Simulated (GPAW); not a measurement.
# Near-edge structure at the Ga K edge of zinc-blende (GaAs)₁₋ₓ(GaP)ₓ at x = 0.5, part 2 of 2

Aim: the Ga K edge in zinc-blende (GaAs)₁₋ₓ(GaP)ₓ at x = 0.5, one member of a composition series.

GPAW 26.7.0; X-ray absorption from dipole matrix elements to empty bands, plane-wave PAW PBE.

So far. Step 3 (Ground state of the crystal): The mesh shows a gap of 1.11 eV. The excited electron is kept all the same, so that all members of the series, with or without a gap, are treated alike.

**5. Spectrum with XCH, Ga atom 1**

The holes are 7.9 Å apart. In GPAW the data set carries the hole's charge, so charge=0 means a charged cell and charge=-1 a neutral one. The excited electron is kept in the cell, where it fills the lowest empty states and screens the hole. After the field has converged, empty bands are computed with the density fixed and the dipole matrix elements are summed.

The absorber has 2 P at 2.37 Å and 2 As at 2.43 Å (distorted tetrahedral).

xas.py

```python
import numpy as np
from ase import Atoms
from ase.parallel import parprint, paropen
from gpaw import GPAW, PW, FermiDirac, Mixer, MixerDif, setup_paths
from gpaw.test import gen
setup_paths.insert(0, '.')
gen('Ga', name='fch1s', xcname='PBE', corehole=(1, 0, 1), write_xml=True)
from gpaw.mpi import world
world.barrier()

atoms = Atoms('GaAsGaPGaAsGaPGaPGaAsGaAsGaP',
    cell=[[0, 5.552, 5.552],
     [5.552, 0, 5.552],
     [5.552, 5.552, 0]],
    scaled_positions=[[0.9951905, 0.0056445, 0.9952219],
     [0.1245443, 0.1249797, 0.1262463],
     [0.0030991, 0.9963077, 0.5061038],
     [0.1241699, 0.1266312, 0.6249786],
     [0.0021608, 0.5025249, 0.9930223],
     [0.1240792, 0.6264598, 0.1249495],
     [0.9982409, 0.4991085, 0.5061945],
     [0.1259828, 0.6257078, 0.6244321],
     [0.502531, 0.0034898, 0.0029881],
     [0.6246381, 0.1262508, 0.126454],
     [0.4963951, 0.9971479, 0.4993291],
     [0.6239915, 0.1246973, 0.625543],
     [0.5032835, 0.4968627, 0.9941096],
     [0.6244698, 0.6257238, 0.1239604],
     [0.4967274, 0.5040973, 0.5033741],
     [0.6258348, 0.6249861, 0.6238586]],
    pbc=True)
atoms.calc = calc = GPAW(legacy_gpaw=True, mode=PW(400, force_complex_dtype=True), xc='PBE', setups={0: 'fch1s'},
    kpts={'size': (3, 3, 3), 'gamma': True}, occupations=FermiDirac(0.04),
    charge=-1, mixer=Mixer(0.1, 5, 50), maxiter=150,
    convergence={'density': 0.0001, 'eigenstates': 1e-6}, txt='scf.txt')
energy = atoms.get_potential_energy() + calc.get_reference_energy()
ef = calc.get_fermi_level()
out = dict(energy=energy, fermi=ef, forces=atoms.get_forces().tolist())
parprint(f'all-electron energy {energy:.4f} eV, Fermi level {ef:.4f} eV')
ev = np.array([[calc.get_eigenvalues(k, s) for k in range(len(calc.get_ibz_k_points()))] for s in range(calc.get_number_of_spins())])
out['homo'], out['lumo'], out['counts'] = ev[ev < ef].max(), ev[ev > ef].min(), sorted(set((ev < ef).sum((0, 2)).tolist()))
out['filled'] = (ev[:, 0] < ef).sum(1).tolist()

from ase.units import Ha
from gpaw.xas import dipole_matrix_elements
nb = int(calc.get_number_of_electrons() / 2) + 175
top, nb = nb, nb + 8 + nb // 12
nscf = calc.fixed_density(kpts={'size': (4, 4, 4), 'gamma': True}, nbands=nb,
    convergence={'bands': top, 'eigenstates': 5e-3}, maxiter=60, txt='nscf.txt')
cell = atoms.cell.array
ops = [cell.T @ U.T @ np.linalg.inv(cell.T) for U in nscf.wfs.kd.symmetry.op_scc]
filled = [32]  # bands filled in the ground state, by spin
E = np.arange(-6, 30, 0.1)
fwhm = np.interp(E, [4, 25], [1.82, 3.5])
Y, X, zero, highest = 0, 0, 1e9, 1e9
for spin in range(nscf.get_number_of_spins()):
    wfs = nscf.wfs
    mine = wfs.bd.get_slice()  # this rank's bands
    A = dipole_matrix_elements(wfs.setups[0])
    eps = np.zeros((wfs.kd.nibzkpts, nb))
    d = np.zeros((3, A.shape[1], wfs.kd.nibzkpts, nb), complex)
    for kpt in wfs.kpt_u:
        if kpt.s == spin and 0 in kpt.P_ani:
            eps[kpt.k, mine] = kpt.eps_n * Ha
            d[:, :, kpt.k, mine] = (kpt.weight * wfs.nspins / 2) ** 0.5 * np.inner(A, kpt.P_ani[0])
    world.sum(eps)
    world.sum(d)
    T = np.einsum('amkn,bmkn->abkn', d, d.conj()).real
    T = sum(np.einsum('ai,ijkn,bj->abkn', R, T, R) for R in ops) / len(ops)
    empty = np.ones_like(eps, bool) & (np.arange(nb) >= filled[spin])
    zero, highest = min(zero, eps[empty].min()), min(highest, eps[:, top - 1].min())
    lines = [(eps, T, empty)] if spin == 0 else lines + [(eps, T, empty)]
for eps, T, empty in lines:
    f = np.einsum('aakn->akn', T).reshape(3, -1)
    x = eps.ravel() - zero
    w = np.interp(x, E, fwhm) / 2.35482
    g = np.exp(-0.5 * ((E[:, None] - x) / w) ** 2) / (w * (2 * np.pi) ** 0.5)
    Y = Y + (f * empty.ravel()) @ g.T
    X = X + (f * ~empty.ravel()) @ g.T
out.update(E=E.round(2).tolist(), xas=Y.tolist(), xes=X.tolist(), zero=zero, valid=highest - zero, nk=len(eps), nb=nb)
for i in range(0, len(E), 10):
    parprint(f'{E[i]:7.2f}', *(f'{v:10.3e}' for v in Y[:, i]))
import json
with paropen('out.json', 'w') as f:
    json.dump(out, f)
```

Command:

```bash
OMP_NUM_THREADS=1 mpirun -n 4 gpaw python xas.py
```

Numbers of over 12 decimals in the logs are rounded to 6 here.

Log:

```text
Input parameters:
  charge: -1
  convergence: {density: 0.0001,
                eigenstates: 1e-06}
  kpts: {gamma: True,
         size: (3, 3, 3)}
  maxiter: 150
  mixer: {backend: pulay,
          beta: 0.1,
          method: separate,
          nmaxold: 5,
          weight: 50}
  mode: {ecut: 400.0,
         force_complex_dtype: True,
         name: pw}
  occupations: {fixmagmom: False,
                name: fermi-dirac,
                width: 0.04}
  setups: {0: fch1s}
  xc: PBE

Initialize ...

[... PAW data sets ...]

Reference energy: -695891.487488  # eV

Spin-paired calculation

[... convergence settings ...]
Symmetries present (total): 1
  [... symmetry matrices ...]

27 k-points: 3 x 3 x 3 Monkhorst-Pack grid
14 k-points in the irreducible part of the Brillouin zone
       k-points in crystal coordinates                weights
   0:     0.00000000    0.00000000    0.00000000          1/27
   1:     0.00000000    0.00000000    0.33333333          2/27
   2:     0.00000000    0.33333333   -0.33333333          2/27
   3:     0.00000000    0.33333333    0.00000000          2/27
   4:     0.00000000    0.33333333    0.33333333          2/27
   5:     0.33333333   -0.33333333   -0.33333333          2/27
   6:     0.33333333   -0.33333333    0.00000000          2/27
   7:     0.33333333   -0.33333333    0.33333333          2/27
   8:     0.33333333    0.00000000   -0.33333333          2/27
   9:     0.33333333    0.00000000    0.00000000          2/27
          ...
  13:     0.33333333    0.33333333    0.33333333          2/27

Wave functions: Plane wave expansion
  Cutoff energy: 400.000 eV
  Number of coefficients (min, max): 6177, 6253
  Pulay-stress correction: 0.000000 eV/Ang^3 (de/decut=0.000000)
  Using FFTW library
  Wavefunction extrapolation:
    Improved wavefunction reuse through dual PAW basis

Occupation numbers: Fermi-Dirac:
  width: 0.0400  # eV

Eigensolver
   Davidson(niter=2)

Densities:
  Coarse grid: 40*40*40 grid
  Fine grid: 80*80*80 grid
  Total Charge: 0.000000

Density mixing:
  Method: separate
  Backend: pulay
  Linear mixing parameter: 0.1
  old densities: 5
  Width of damping distribution: 1.1
  Damping of long wavelength oscillations: 50

[... Hamiltonian set-up ...]
Number of atoms: 16
Number of atomic orbitals: 64
Number of bands in calculation: 43
Number of valence electrons: 65
Bands to converge: occupied

... initialized

Initializing position-dependent things.

Density initialized from atomic densities
Creating initial wave functions:
  43 bands from LCAO basis set

                         Ga

                          Ga  Ga
                           P   Ga
                   As
                       Ga
                    As
                            Ga
            P             P   Ga
                 As
        Ga
                   P
          As

Atomic positions and initial magnetic moments

Positions:
   0 Ga     5.556810   11.050770    5.556636    ( 0.0000,  0.0000,  0.0000)
   1 As     1.394807    1.392389    1.385357    ( 0.0000,  0.0000,  0.0000)
   2 Ga     8.341389    2.827095    5.548707    ( 0.0000,  0.0000,  0.0000)
   3 P      4.172938    4.159272    1.392448    ( 0.0000,  0.0000,  0.0000)
   4 Ga     8.303278    5.525257    2.802015    ( 0.0000,  0.0000,  0.0000)
   5 As     4.171824    1.382607    4.166993    ( 0.0000,  0.0000,  0.0000)
   6 Ga     5.581442    8.352625    8.313284    ( 0.0000,  0.0000,  0.0000)
[...]
13 As     4.162247    4.155284    6.941075    ( 0.0000,  0.0000,  0.0000)
  14 Ga     5.593481    5.552564    5.556579    ( 0.0000,  0.0000,  0.0000)
  15 P      6.933586    6.938298    6.944558    ( 0.0000,  0.0000,  0.0000)

Unit cell:
           periodic     x           y           z      points  spacing
  1. axis:    yes    0.000000    5.552000    5.552000    40     0.1603
  2. axis:    yes    5.552000    0.000000    5.552000    40     0.1603
  3. axis:    yes    5.552000    5.552000    0.000000    40     0.1603

  Lengths:   7.851714   7.851714   7.851714
  Angles:   60.000000  60.000000  60.000000

Effective grid spacing dv^(1/3) = 0.1749

iter:   1   -79.900414
iter:   2   -78.230862   -1.67  -0.81
iter:   3   -76.745712   -1.36  -0.88
iter:   4   -76.653316   -2.41  -1.13
iter:   5   -76.700117   -2.69  -1.35
iter:   6   -76.682383   -2.67  -1.70
iter:   7   -76.662423   -3.69  -2.03
iter:   8   -76.661778c  -3.87  -2.35
iter:   9   -76.658102c  -3.99  -2.38
iter:  10   -76.657953c  -5.16  -2.91
iter:  11   -76.657950c  -5.73  -3.01
iter:  12   -76.657896c  -6.12c -3.14
iter:  13   -76.657889c  -6.30c -3.26
iter:  14   -76.657893c  -6.46c -3.40
iter:  15   -76.657889c  -7.43c -3.55
iter:  16   -76.657888c  -7.23c -3.71
iter:  17   -76.657888c  -7.39c -3.96
iter:  18   -76.657888c  -8.08c -4.11c

Converged after 18 iterations.

Dipole moment: (-24.242989, -23.654735, -26.122093) |e|*Ang

Energy contributions relative to reference atoms: (reference = -695891.487488)

Kinetic:       +224.034966
Potential:     -200.305581
External:        +0.000000
XC:            -100.451902
Entropy (-ST):   -0.014198
Local:           +0.071728
SIC:             +0.000000
--------------------------
Free energy:    -76.664987
Extrapolated:   -76.657888

Showing only first 2 kpts
 Kpt  Band  Eigenvalues  Occupancy
  0    30      4.98009    2.00000
  0    31      4.98697    2.00000
  0    32      5.28808    2.00000
  0    33      6.10442    1.98804

  1    30      4.55931    2.00000
  1    31      4.59445    2.00000
  1    32      6.03942    1.99763
[...]
Fermi level: 6.30894

No gap
No difference between direct/indirect transitions

Forces in eV/Ang:
  0 Ga    0.00067   -0.24128    0.01497
  1 As    0.13194    0.12399    0.12014
  2 Ga    0.01542    0.08833   -0.18315
  3 P    -0.05062   -0.04612    0.04311
  4 Ga   -0.01804   -0.24522    0.04177
  5 As   -0.13565    0.12674   -0.13954
  6 Ga    0.22362    0.05324   -0.06878
[...]
13 As    0.00940    0.01193   -0.02501
 14 Ga    0.05117    0.02136    0.00487
 15 P     0.00662   -0.01296   -0.01257
Scalar-relativistic atomic PBE calculation for Ga (Gallium, Z=31)
Core hole in 1s state (1s occupation: 1.0)
600 radial gridpoints.
|------------------------------------------------|
|------------------------------------------------|
[... the atom generator's iteration count ...]

Energy contributions:
-------------------------
Kinetic:    +1582.696000
XC:           -66.183414
Potential:  -3077.448795
-------------------------
Total:      -1560.936209

state      eigenvalue         ekin         rmax
-----------------------------------------------
1s^1.0 :  -389.489147   491.277840        0.032
2s^2.0 :   -49.683385    97.080870        0.179
2p^6.0 :   -44.278459    95.840630        0.142
3s^2.0 :    -6.370658    22.110120        0.549
3p^6.0 :    -4.569804    20.074579        0.544
3d^10.0:    -1.425937    15.061013        0.502
4s^2.0 :    -0.719303     2.623253        1.733
4p^1.0 :    -0.414984     1.688292        2.088
-----------------------------------------------
(units: Bohr and Hartree)

Generating PAW setup
Kinetic energy of the core from tauc = 1590.667748
Cutoffs:
rc(s)=2.200
rc(p)=2.200
rc(d)=2.200
rc(vbar)=1.980
rc(comp)=2.200
rc(nct)=2.200

Kinetic energy of the core states: 1575.761202
Charge: 1.0
Core electrons: 27.0
Valence electrons: 3.0
Pseudo-core charge: 1.204949
Shape function alpha=2.066
Pseudo-electron charge 4.635910
state    eigenvalue         norm
--------------------------------
4s(2) :    -0.719303     1.202912
*s    :     0.280697
4p(1) :    -0.414984     1.025137
*p    :     0.585016
*d    :     0.000000
--------------------------------

Diagonalizing with gridspacing h=0.050

state   all-electron     PAW
-------------------------------
4s:      -0.719303    -0.719529
4p:      -0.414984    -0.415179
*d:                   -0.111571
*f:                   -0.022852
-------------------------------
all-electron energy -695968.1454 eV, Fermi level 6.3089 eV
[...]
27.00  1.247e-07  1.242e-07  1.250e-07
  28.00  1.323e-07  1.334e-07  1.331e-07
  29.00  1.336e-07  1.370e-07  1.345e-07
```

Run time: 4.6 min. Hardware: 4 MPI ranks of Arm Neoverse V2, shared host; peak memory 0.69 GiB.

The Ga K spectrum, Ga atom 1, excited-electron core hole (neutral cell) (energy from the bottom of the conduction band, which holds the excited electron; intensity scaled to a mean of 1 over the first 20 eV):

```
E (eV)  intensity
  -2.0       0.00
  -1.5       0.00
  -1.0       0.01
  -0.5       0.04
   0.0       0.12
   0.5       0.28
   1.0       0.50
   1.5       0.76
   2.0       1.00
   2.5       1.22
   3.0       1.44
   3.5       1.66
   4.0       1.78
   4.5       1.70
   5.0       1.48
   5.5       1.23
   6.0       1.06
   6.5       0.98
   7.0       0.97
   7.5       0.98
   8.0       0.96
   8.5       0.92
   9.0       0.89
   9.5       0.92
  10.0       0.97
  10.5       1.04
  11.0       1.10
  11.5       1.13
  12.0       1.13
  12.5       1.11
  13.0       1.07
  13.5       1.02
  14.0       0.98
  14.5       0.93
  15.0       0.87
  15.5       0.81
  16.0       0.78
  16.5       0.78
  17.0       0.80
  17.5       0.82
  18.0       0.83
  18.5       0.82
  19.0       0.81
  19.5       0.80
  20.0       0.79
  20.5       0.79
  21.0       0.79
  21.5       0.78
  22.0       0.77
  22.5       0.76
  23.0       0.74
  23.5       0.72
  24.0       0.71
  24.5       0.72
  25.0       0.73
  25.5       0.74
  26.0       0.76
  26.5       0.79
```

Main maxima below 26 eV (height): 4.0 eV (1.78), 11.8 eV (1.14) and 18.2 eV (0.83). A K edge sees empty p states on the absorber.

The energy difference (zero at 10402 eV) isn't read as a photon energy: for so heavy an absorber the terms left out (the hole's spin, the functional's error) amount to tens of eV or more.

**6. What came out**

```
absorber and edge             : Ga K, atom 1 of the ground-state input (counted from 1)
surroundings                  : 2 P at 2.37 Å and 2 As at 2.43 Å (distorted tetrahedral)
highest intensity below 24 eV : 4.0 eV above the zero, height 1.78
```

What this shows: The Ga K edge of atom 1, with 2 P at 2.37 Å and 2 As at 2.43 Å (distorted tetrahedral), has its highest intensity of the first 24 eV at 4.0 eV above the zero, 1.8 times the mean level of the first 20 eV (Gaussian full width 1.82 eV up to 4 eV, rising linearly to 3.5 eV at 25 eV). The script folds with a Gaussian, whereas the core hole's own line is a Lorentzian, so the onset is too steep and the first peak too high.

[Banner, clock and machine lines of the logs are left out without a mark of their own.]

[Logs are printed without paths, hosts, clocks, repeated set-up lines and the standing remarks that a program may print on its own settings, such as how far it seeks lower states.]

[Hosts, paths, dates, database ids (printed as entryN), source tags and the programs' standing remarks are cut or masked in the printed files.]

[Lists of maxima count a maximum above −3 eV only where it reaches 4 % of the highest in the window and stands out from its surroundings by 2 % of it (1.5 % where it reaches 55 %); shoulders and weaker maxima are passed over, and of the rest the first, up to two pre-edge ones and the few strongest are named.]
